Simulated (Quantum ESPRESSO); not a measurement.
**Strain and the band edges of KZnCl3 (invented, perovskite type)**

Aim: how do the band edges of KZnCl3 (invented, perovskite type) move and split under small strains? The cell was relaxed beforehand at this level; its volume lies 13.3 % under that of the starting entry.

Calculated with Quantum ESPRESSO 7.5; DFT PBEsol, scalar-relativistic, plane waves, GBRV ultrasoft pseudopotentials.

### Step 1. Set-up

It takes space group Pm-3m (No. 221, cubic). Conventional cell: a = 4.863 Å, b = 4.863 Å, c = 4.863 Å, α = 90.00°, β = 90.00°, γ = 90.00°. K has 12 Cl at 3.44 Å nearest. Zn has 6 Cl at 2.43 Å nearest. Nearest to Cl lie 2 Zn at 2.43 Å and 4 K at 3.44 Å. Farther neighbours and most contacts between anions are not listed.

### Step 2. Ground state

The self-consistent density of the unstrained cell, on which its band runs build.

Input file scf.in:

```
 &control
    calculation='scf',
    prefix='x',
    outdir='./tmp',
    pseudo_dir='./pseudo',
    tprnfor=.true.,
    tstress=.true.,
 /
 &system
    ibrav=0,
    nat=5,
    ntyp=3,
    ecutwfc=45.0,
    ecutrho=270.0,
    occupations='fixed',
    nbnd=27,
 /
 &electrons
    conv_thr=1.0d-12,
    mixing_beta=0.7,
    electron_maxstep=100,
 /
ATOMIC_SPECIES
 K      39.0983  K.upf
 Zn     65.3800  Zn.upf
 Cl     35.4500  Cl.upf
CELL_PARAMETERS angstrom
     4.863044324    0.000000000    0.000000000
     0.000000000    4.863044324    0.000000000
     0.000000000    0.000000000    4.863044324
ATOMIC_POSITIONS crystal
 K      0.000000000   0.000000000   0.000000000
 Zn     0.500000000   0.500000000   0.500000000
 Cl     0.500000000   0.500000000   0.000000000
 Cl     0.500000000   0.000000000   0.500000000
 Cl     0.000000000   0.500000000   0.500000000
K_POINTS automatic
 6 6 6 0 0 0
```

Run with:

```console
$ OMP_NUM_THREADS=1 mpirun -n 4 pw.x -nk 4 -in scf.in > scf.out
```

Output:

```text
Program PWSCF v.7.5

     This program is part of the open-source Quantum ESPRESSO suite
     for quantum simulation of materials; please cite
         "P. Giannozzi et al., J. Phys.:Condens. Matter 21 395502 (2009);
         "P. Giannozzi et al., J. Phys.:Condens. Matter 29 465901 (2017);
         "P. Giannozzi et al., J. Chem. Phys. 152 154105 (2020);
     in publications or presentations arising from this work. More details at

     Message from routine setup:
[...]
Computing stress (Cartesian axis) and pressure

     negative rho (up, down):  4.429E-02 0.000E+00
          total   stress  (Ry/bohr**3)                   (kbar)     P=       -0.70
  -0.00000474   0.00000000   0.00000000           -0.70        0.00        0.00
   0.00000000  -0.00000474   0.00000000            0.00       -0.70        0.00
   0.00000000   0.00000000  -0.00000474            0.00        0.00       -0.70

     Writing all to output data dir ./tmp/x.save/ :
     XML data file, charge density, pseudopotentials, collected wavefunctions

   JOB DONE.
[key lines of the parts left out:]
!    total energy              =    -618.29269702 Ry
convergence has been achieved in  13 iterations
```

The job ended after 19 s (4 MPI ranks of Intel Xeon Platinum 8488C (Sapphire Rapids), shared host; peak memory 0.14 GiB).

Numbers from this step:

* free energy: -8412.3007 eV
* energy per atom: -1682.4601 eV
* volume per atom: 23.00 Å³
* pressure: -0.07000 GPa
* gap on the ground-state mesh: 1.550 eV

At this level the gap is 1.55 eV on the k-mesh of the self-consistent run, which can miss the band edges.

### Step 3. Curvature at the band edges

The curvature is taken from levels at small steps around each extremum, in 13 directions and at two step lengths.

Input file bands.in:

```
 &control
  verbosity = 'high'
    calculation='bands',
    prefix='x',
    outdir='./tmp',
    pseudo_dir='./pseudo',
 /
 &system
  nbnd = 36
    ibrav=0,
    nat=5,
    ntyp=3,
    ecutwfc=45.0,
    ecutrho=270.0,
    occupations='fixed',
 /
 &electrons
  diago_full_acc = .true.
  diago_thr_init = 1.0d-9
    conv_thr=1.0d-12,
    mixing_beta=0.7,
    electron_maxstep=100,
 /
ATOMIC_SPECIES
 K      39.0983  K.upf
 Zn     65.3800  Zn.upf
 Cl     35.4500  Cl.upf
CELL_PARAMETERS angstrom
     4.863044324    0.000000000    0.000000000
     0.000000000    4.863044324    0.000000000
     0.000000000    0.000000000    4.863044324
ATOMIC_POSITIONS crystal
 K      0.000000000   0.000000000   0.000000000
 Zn     0.500000000   0.500000000   0.500000000
 Cl     0.500000000   0.500000000   0.000000000
 Cl     0.500000000   0.000000000   0.500000000
 Cl     0.000000000   0.500000000   0.500000000
K_POINTS crystal
 106
   0.000000000  0.000000000  0.000000000 1
   0.006191820  0.000000000  0.000000000 1
   0.000000000  0.006191820  0.000000000 1
   0.000000000  0.000000000  0.006191820 1
   0.004378278  0.004378278  0.000000000 1
   0.004378278 -0.004378278  0.000000000 1
   0.004378278  0.000000000  0.004378278 1
   0.004378278  0.000000000 -0.004378278 1
      [... 98 more points cut here ...]
```

Run with:

```console
$ OMP_NUM_THREADS=1 mpirun -n 4 pw.x -nk 4 -in bands.in > bands.out
```

Output:

```text
[banner, memory and clock lines left out]
Program PWSCF v.7.5

     Atomic positions and unit cell read from directory:
     ./tmp/x.save/

     Message from routine setup:
     using ibrav=0 with symmetry is DISCOURAGED, use correct ibrav instead

     G-vector sticks info

     bravais-lattice index     =            0
     lattice parameter (alat)  =       9.1898  a.u.
     unit-cell volume          =     776.1064 (a.u.)^3
     number of atoms/cell      =            5
     number of atomic types    =            3
     number of electrons       =        50.00
[...]
14.8130  14.8137  14.8137  16.6209

          k = 0.0000 0.0062 0.0000 (  3911 PWs)   bands (ev):

[...]
14.8130  14.8137  14.8137  16.6206

          k = 0.0000 0.0000 0.0062 (  3911 PWs)   bands (ev):

[...]
14.8130  14.8137  14.8137  16.6212

     [... levels at further points cut ...]
          k =-0.4643-0.5357-0.5357 (  3954 PWs)   bands (ev):

[...]
-1.6825   1.4570   1.4678   1.4678   3.5192   3.5192   3.5742   3.5742
     3.5743   9.7983   9.9169   9.9169  10.2251  12.2114  12.6970  12.6970
    12.9492  13.6966  13.6966  15.1275

     XML data file, pseudopotentials, collected wavefunctions
```

It took 54 s on 4 MPI ranks; peak memory 0.11 GiB.

Numbers from this step:

```
gap                             : 1.550 eV
least direct gap at the extrema : 2.083 eV
```

Principal masses from central differences at 0.008 and 0.03 1/Å; none where several bands meet, where no mass tensor could be fitted or where the gap at the point is too small for a parabola; 0.04 and 0.08 1/Å away from Γ, extrapolated to zero step, since the plane-wave count jumps with k. Band extrema:

```csv
band,point,k1,k2,k3,valleys in the zone,degeneracy,E - E_VBM (eV),direct gap there (eV),m1 (m_e),m2 (m_e),m3 (m_e),DOS mass of one valley (m_e),conductivity mass (m_e),non-parabolicity (1/eV)
conduction,Γ,0,0,0,1,1,1.55,2.083,0.225,0.225,0.225,0.225,0.225,-
valence,R,0.5,0.5,0.5,1,3,0,6.25,-,-,-,-,-,-
```

The refined gap is 1.550 eV, within a few meV of the value on the ground-state mesh. The valence top is threefold here, which spin–orbit coupling would split.

### Step 4. Ground state of the strained cell: uniform, +1 %

Uniform scaling of the cell gives the volume potentials and the stiffness against it.

The cell differs from the one that the last finished run ended in (a 4.863 → 4.912 Å, b 4.863 → 4.912 Å, c 4.863 → 4.912 Å).

scf.in: that of step 2 with these lines changed.

```diff
@@ -18,3 +18,3 @@
  &electrons
-    conv_thr=1.0d-12,
+    conv_thr=1.0d-10,
     mixing_beta=0.7,
@@ -27,5 +27,5 @@
 CELL_PARAMETERS angstrom
-     4.863044324    0.000000000    0.000000000
-     0.000000000    4.863044324    0.000000000
-     0.000000000    0.000000000    4.863044324
+     4.911674767    0.000000000    0.000000000
+     0.000000000    4.911674767    0.000000000
+     0.000000000    0.000000000    4.911674767
 ATOMIC_POSITIONS crystal
@@ -37,2 +37,2 @@
 K_POINTS automatic
- 6 6 6 0 0 0
+ 4 4 4 0 0 0
```

Run with:

```console
$ OMP_NUM_THREADS=1 mpirun -n 4 pw.x -nk 4 -in scf.in > scf.out
```

Output:

```text
[banner, memory and clock lines left out]
Program PWSCF v.7.5

     Message from routine setup:
     using ibrav=0 with symmetry is DISCOURAGED, use correct ibrav instead

     G-vector sticks info

     bravais-lattice index     =            0
     lattice parameter (alat)  =       9.2817  a.u.
     unit-cell volume          =     799.6232 (a.u.)^3
     number of atoms/cell      =            5
     number of atomic types    =            3
     number of electrons       =        50.00
[...]
Total force =     0.000000     Total SCF correction =     0.000000

     Computing stress (Cartesian axis) and pressure

     negative rho (up, down):  4.450E-02 0.000E+00
          total   stress  (Ry/bohr**3)                   (kbar)     P=      -12.40
  -0.00008428   0.00000000   0.00000000          -12.40        0.00        0.00
   0.00000000  -0.00008428   0.00000000            0.00      -12.40        0.00
   0.00000000   0.00000000  -0.00008428            0.00        0.00      -12.40

     XML data file, charge density, pseudopotentials, collected wavefunctions
[key lines of the parts left out:]
!    total energy              =    -618.29190838 Ry
convergence has been achieved in  10 iterations
```

Elapsed: 12 s, on 4 MPI ranks; peak memory 0.15 GiB.

A gap read on the k-mesh alone can miss the band edges.

### Step 5. Strained cell: uniform, +1 %

The levels at the band extrema in this cell.

Input file bands.in:

```
 &control
  verbosity = 'high'
    calculation='bands',
    prefix='x',
    outdir='./tmp',
    pseudo_dir='./pseudo',
 /
 &system
  nbnd = 34
    ibrav=0,
    nat=5,
    ntyp=3,
    ecutwfc=45.0,
    ecutrho=270.0,
    occupations='fixed',
 /
 &electrons
  diago_full_acc = .true.
  diago_thr_init = 1.0d-9
    conv_thr=1.0d-10,
    mixing_beta=0.7,
    electron_maxstep=100,
 /
ATOMIC_SPECIES
 K      39.0983  K.upf
 Zn     65.3800  Zn.upf
 Cl     35.4500  Cl.upf
CELL_PARAMETERS angstrom
     4.911674767    0.000000000    0.000000000
     0.000000000    4.911674767    0.000000000
     0.000000000    0.000000000    4.911674767
ATOMIC_POSITIONS crystal
 K      0.000000000   0.000000000   0.000000000
 Zn     0.500000000   0.500000000   0.500000000
 Cl     0.500000000   0.500000000   0.000000000
 Cl     0.500000000   0.000000000   0.500000000
 Cl     0.000000000   0.500000000   0.500000000
K_POINTS crystal
 2
   0.000000000  0.000000000  0.000000000 1
   0.500000000  0.500000000  0.500000000 1
```

Run with:

```console
$ OMP_NUM_THREADS=1 mpirun -n 4 pw.x -nk 4 -in bands.in > bands.out
```

Output:

```text
[banner, memory and clock lines left out]
Program PWSCF v.7.5

     Atomic positions and unit cell read from directory:
     ./tmp/x.save/

     Message from routine setup:
     using ibrav=0 with symmetry is DISCOURAGED, use correct ibrav instead

     Message from routine divide_et_impera:
     suboptimal parallelization: some nodes have no k-points

     G-vector sticks info

     bravais-lattice index     =            0
     lattice parameter (alat)  =       9.2817  a.u.
     unit-cell volume          =     799.6232 (a.u.)^3
     number of atoms/cell      =            5
[...]
End of band structure calculation

          k = 0.0000 0.0000 0.0000 (  4067 PWs)   bands (ev):

  -120.5301 -74.8757 -74.8757 -74.8757 -24.4271 -10.7152  -9.6939  -9.6939
    -7.9722  -7.9722  -7.9722  -1.8505  -1.8505  -1.8505  -1.6829  -1.6829
    -0.1075  -0.1075  -0.1075   2.4569   2.4569   2.4569   2.7558   2.7558
[...]
14.4618  14.4618

          k = 0.5000 0.5000 0.5000 (  4032 PWs)   bands (ev):

[...]
-1.9790   1.2192   1.2192   1.2192   3.2071   3.2071   3.2709   3.2709
     3.2709   9.4769   9.4769   9.4769   9.8683  11.8074  12.3430  12.3430
    12.3430  13.3670

     XML data file, pseudopotentials, collected wavefunctions
```

It took 3.1 s on 4 MPI ranks; peak memory 0.15 GiB; 12 s of CPU time.

From the highest filled level of the list; bands 1 to 25 are filled. Levels at the listed points:

```csv
k1,k2,k3,band 23 (eV),band 24 (eV),band 25 (eV),band 26 (eV),band 27 (eV),band 28 (eV)
0,0,0,-0.5151,-0.5151,-0.5151,1.451,5.376,6.928
0.5,0.5,0.5,0,0,0,6.206,6.206,6.206
```

### Step 6. Ground state of the strained cell: uniform, -1 %

The opposite sign, so that central differences cancel the even orders.

The cell differs from the one that the last finished run ended in (a 4.912 → 4.814 Å, b 4.912 → 4.814 Å, c 4.912 → 4.814 Å).

scf.in: that of step 4 with these lines changed.

```diff
@@ -27,5 +27,5 @@
 CELL_PARAMETERS angstrom
-     4.911674767    0.000000000    0.000000000
-     0.000000000    4.911674767    0.000000000
-     0.000000000    0.000000000    4.911674767
+     4.814413881    0.000000000    0.000000000
+     0.000000000    4.814413881    0.000000000
+     0.000000000    0.000000000    4.814413881
 ATOMIC_POSITIONS crystal
```

Run with:

```console
$ OMP_NUM_THREADS=1 mpirun -n 4 pw.x -nk 4 -in scf.in > scf.out
```

Output:

```text
[banner, memory and clock lines left out]
Program PWSCF v.7.5

     Message from routine setup:
     using ibrav=0 with symmetry is DISCOURAGED, use correct ibrav instead

     G-vector sticks info

     bravais-lattice index     =            0
     lattice parameter (alat)  =       9.0979  a.u.
     unit-cell volume          =     753.0553 (a.u.)^3
     number of atoms/cell      =            5
     number of atomic types    =            3
     number of electrons       =        50.00
[...]
Total force =     0.000000     Total SCF correction =     0.000000

     Computing stress (Cartesian axis) and pressure

     negative rho (up, down):  4.477E-02 0.000E+00
          total   stress  (Ry/bohr**3)                   (kbar)     P=       12.90
   0.00008770   0.00000000   0.00000000           12.90        0.00        0.00
   0.00000000   0.00008770   0.00000000            0.00       12.90        0.00
   0.00000000   0.00000000   0.00008770            0.00        0.00       12.90

     XML data file, charge density, pseudopotentials, collected wavefunctions
[key lines of the parts left out:]
!    total energy              =    -618.29138471 Ry
convergence has been achieved in  12 iterations
```

Wall time 13 s (4 MPI ranks); peak memory 0.15 GiB; 49 s of CPU time.

The run ends at a pressure of 1.29 GPa.

### Step 7. Strained cell: uniform, -1 %

bands.in: that of step 5 with these lines changed.

```diff
@@ -28,5 +28,5 @@
 CELL_PARAMETERS angstrom
-     4.911674767    0.000000000    0.000000000
-     0.000000000    4.911674767    0.000000000
-     0.000000000    0.000000000    4.911674767
+     4.814413881    0.000000000    0.000000000
+     0.000000000    4.814413881    0.000000000
+     0.000000000    0.000000000    4.814413881
 ATOMIC_POSITIONS crystal
```

Run with:

```console
$ OMP_NUM_THREADS=1 mpirun -n 4 pw.x -nk 4 -in bands.in > bands.out
```

Output:

```text
[banner, memory and clock lines left out]
Program PWSCF v.7.5

     Atomic positions and unit cell read from directory:
     ./tmp/x.save/

     Message from routine setup:
     using ibrav=0 with symmetry is DISCOURAGED, use correct ibrav instead

     Message from routine divide_et_impera:
     suboptimal parallelization: some nodes have no k-points

     G-vector sticks info

     bravais-lattice index     =            0
     lattice parameter (alat)  =       9.0979  a.u.
     unit-cell volume          =     753.0553 (a.u.)^3
     number of atoms/cell      =            5
[...]
End of band structure calculation

          k = 0.0000 0.0000 0.0000 (  3887 PWs)   bands (ev):

  -119.8712 -74.2178 -74.2178 -74.2178 -23.7342 -10.3423  -9.1675  -9.1675
    -7.2919  -7.2919  -7.2919  -1.2180  -1.2180  -1.2180  -1.0108  -1.0108
     0.2686   0.2686   0.2686   3.0140   3.0140   3.0140   3.3679   3.3679
[...]
15.1772  15.1772

          k = 0.5000 0.5000 0.5000 (  3840 PWs)   bands (ev):

[...]
-1.3876   1.7115   1.7115   1.7115   3.9181   3.9181   3.9181   3.9607
     3.9607  10.2108  10.2108  10.2108  10.5091  13.0192  13.0192  13.0192
    13.1800  14.0667

     XML data file, pseudopotentials, collected wavefunctions
```

Wall time 3.2 s (4 MPI ranks); peak memory 0.15 GiB.

From the highest filled level of the list; bands 1 to 25 are filled. Levels at the listed points:

```csv
k1,k2,k3,band 23 (eV),band 24 (eV),band 25 (eV),band 26 (eV),band 27 (eV),band 28 (eV)
0,0,0,-0.5927,-0.5927,-0.5927,1.605,5.437,6.783
0.5,0.5,0.5,-0.0426,0,0,6.25,6.25,6.25
```

### Step 8. Ground state of the strained cell: along z, +1 %

A stretch along z lowers the symmetry: it can split degenerate edges and shift valleys on the z axis against those on x and y.

The cell differs from the one that the last finished run ended in (a 4.814 → 4.863 Å, b 4.814 → 4.863 Å, c 4.814 → 4.912 Å).

scf.in: that of step 6 with these lines changed.

```diff
@@ -27,5 +27,5 @@
 CELL_PARAMETERS angstrom
-     4.814413881    0.000000000    0.000000000
-     0.000000000    4.814413881    0.000000000
-     0.000000000    0.000000000    4.814413881
+     4.863044324    0.000000000    0.000000000
+     0.000000000    4.863044324    0.000000000
+     0.000000000    0.000000000    4.911674767
 ATOMIC_POSITIONS crystal
```

Run with:

```console
$ OMP_NUM_THREADS=1 mpirun -n 4 pw.x -nk 4 -in scf.in > scf.out
```

Output:

```text
[banner, memory and clock lines left out]
Program PWSCF v.7.5

     Message from routine setup:
     using ibrav=0 with symmetry is DISCOURAGED, use correct ibrav instead

     G-vector sticks info

     bravais-lattice index     =            0
     lattice parameter (alat)  =       9.1898  a.u.
     unit-cell volume          =     783.8675 (a.u.)^3
     number of atoms/cell      =            5
     number of atomic types    =            3
     number of electrons       =        50.00
[...]
Total force =     0.000000     Total SCF correction =     0.000000

     Computing stress (Cartesian axis) and pressure

     negative rho (up, down):  4.436E-02 0.000E+00
          total   stress  (Ry/bohr**3)                   (kbar)     P=       -4.70
  -0.00002341   0.00000000   0.00000000           -3.44        0.00        0.00
   0.00000000  -0.00002341   0.00000000            0.00       -3.44        0.00
   0.00000000   0.00000000  -0.00004899            0.00        0.00       -7.21

     XML data file, charge density, pseudopotentials, collected wavefunctions
[key lines of the parts left out:]
!    total energy              =    -618.29254264 Ry
convergence has been achieved in  12 iterations
```

It took 18 s on 4 MPI ranks; peak memory 0.15 GiB.

The run ends at a pressure of -0.47 GPa.

### Step 9. Strained cell: along z, +1 %

bands.in: that of step 7 with these lines changed.

```diff
@@ -28,5 +28,5 @@
 CELL_PARAMETERS angstrom
-     4.814413881    0.000000000    0.000000000
-     0.000000000    4.814413881    0.000000000
-     0.000000000    0.000000000    4.814413881
+     4.863044324    0.000000000    0.000000000
+     0.000000000    4.863044324    0.000000000
+     0.000000000    0.000000000    4.911674767
 ATOMIC_POSITIONS crystal
```

Run with:

```console
$ OMP_NUM_THREADS=1 mpirun -n 4 pw.x -nk 4 -in bands.in > bands.out
```

Output:

```text
[banner, memory and clock lines left out]
Program PWSCF v.7.5

     Atomic positions and unit cell read from directory:
     ./tmp/x.save/

     Message from routine setup:
     using ibrav=0 with symmetry is DISCOURAGED, use correct ibrav instead

     Message from routine divide_et_impera:
     suboptimal parallelization: some nodes have no k-points

     G-vector sticks info

     bravais-lattice index     =            0
     lattice parameter (alat)  =       9.1898  a.u.
     unit-cell volume          =     783.8675 (a.u.)^3
     number of atoms/cell      =            5
[...]
End of band structure calculation

          k = 0.0000 0.0000 0.0000 (  3919 PWs)   bands (ev):

  -120.3144 -74.6606 -74.6601 -74.6601 -24.2006 -10.5951  -9.5365  -9.5087
    -7.7507  -7.7487  -7.7487  -1.6461  -1.6417  -1.6417  -1.4661  -1.4601
     0.0008   0.0008   0.0388   2.6264   2.6434   2.6434   2.9500   2.9500
[...]
14.6533  14.7175

          k = 0.5000 0.5000 0.4950 (  3960 PWs)   bands (ev):

[...]
-1.7800   1.3574   1.3877   1.3877   3.4317   3.4696   3.4742   3.4742
     3.4925   9.6476   9.7495   9.7495  10.0770  12.2547  12.5569  12.5569
    12.5750  13.5624

     XML data file, pseudopotentials, collected wavefunctions
```

The job ended after 3.4 s (4 MPI ranks; peak memory 0.15 GiB).

From the highest filled level of the list; bands 1 to 25 are filled. Levels at the listed points:

```csv
k1,k2,k3,band 23 (eV),band 24 (eV),band 25 (eV),band 26 (eV),band 27 (eV),band 28 (eV)
0,0,0,-0.5426,-0.5426,-0.5301,1.505,5.396,6.868
0.5,0.5,0.5,-0.0183,-0.0183,0,6.155,6.257,6.257
```

(Continued in part 2 of 2.)

[Launcher and loader lines and one remark on files are left out of these logs.]

[Logs are printed without paths, hosts, clocks, repeated set-up lines and the standing remarks that a program may print on its own settings, such as how far it seeks lower states.]

[Hosts, paths, dates, database ids (printed as entryN), source tags and the programs' standing remarks are cut or masked in the printed files.]
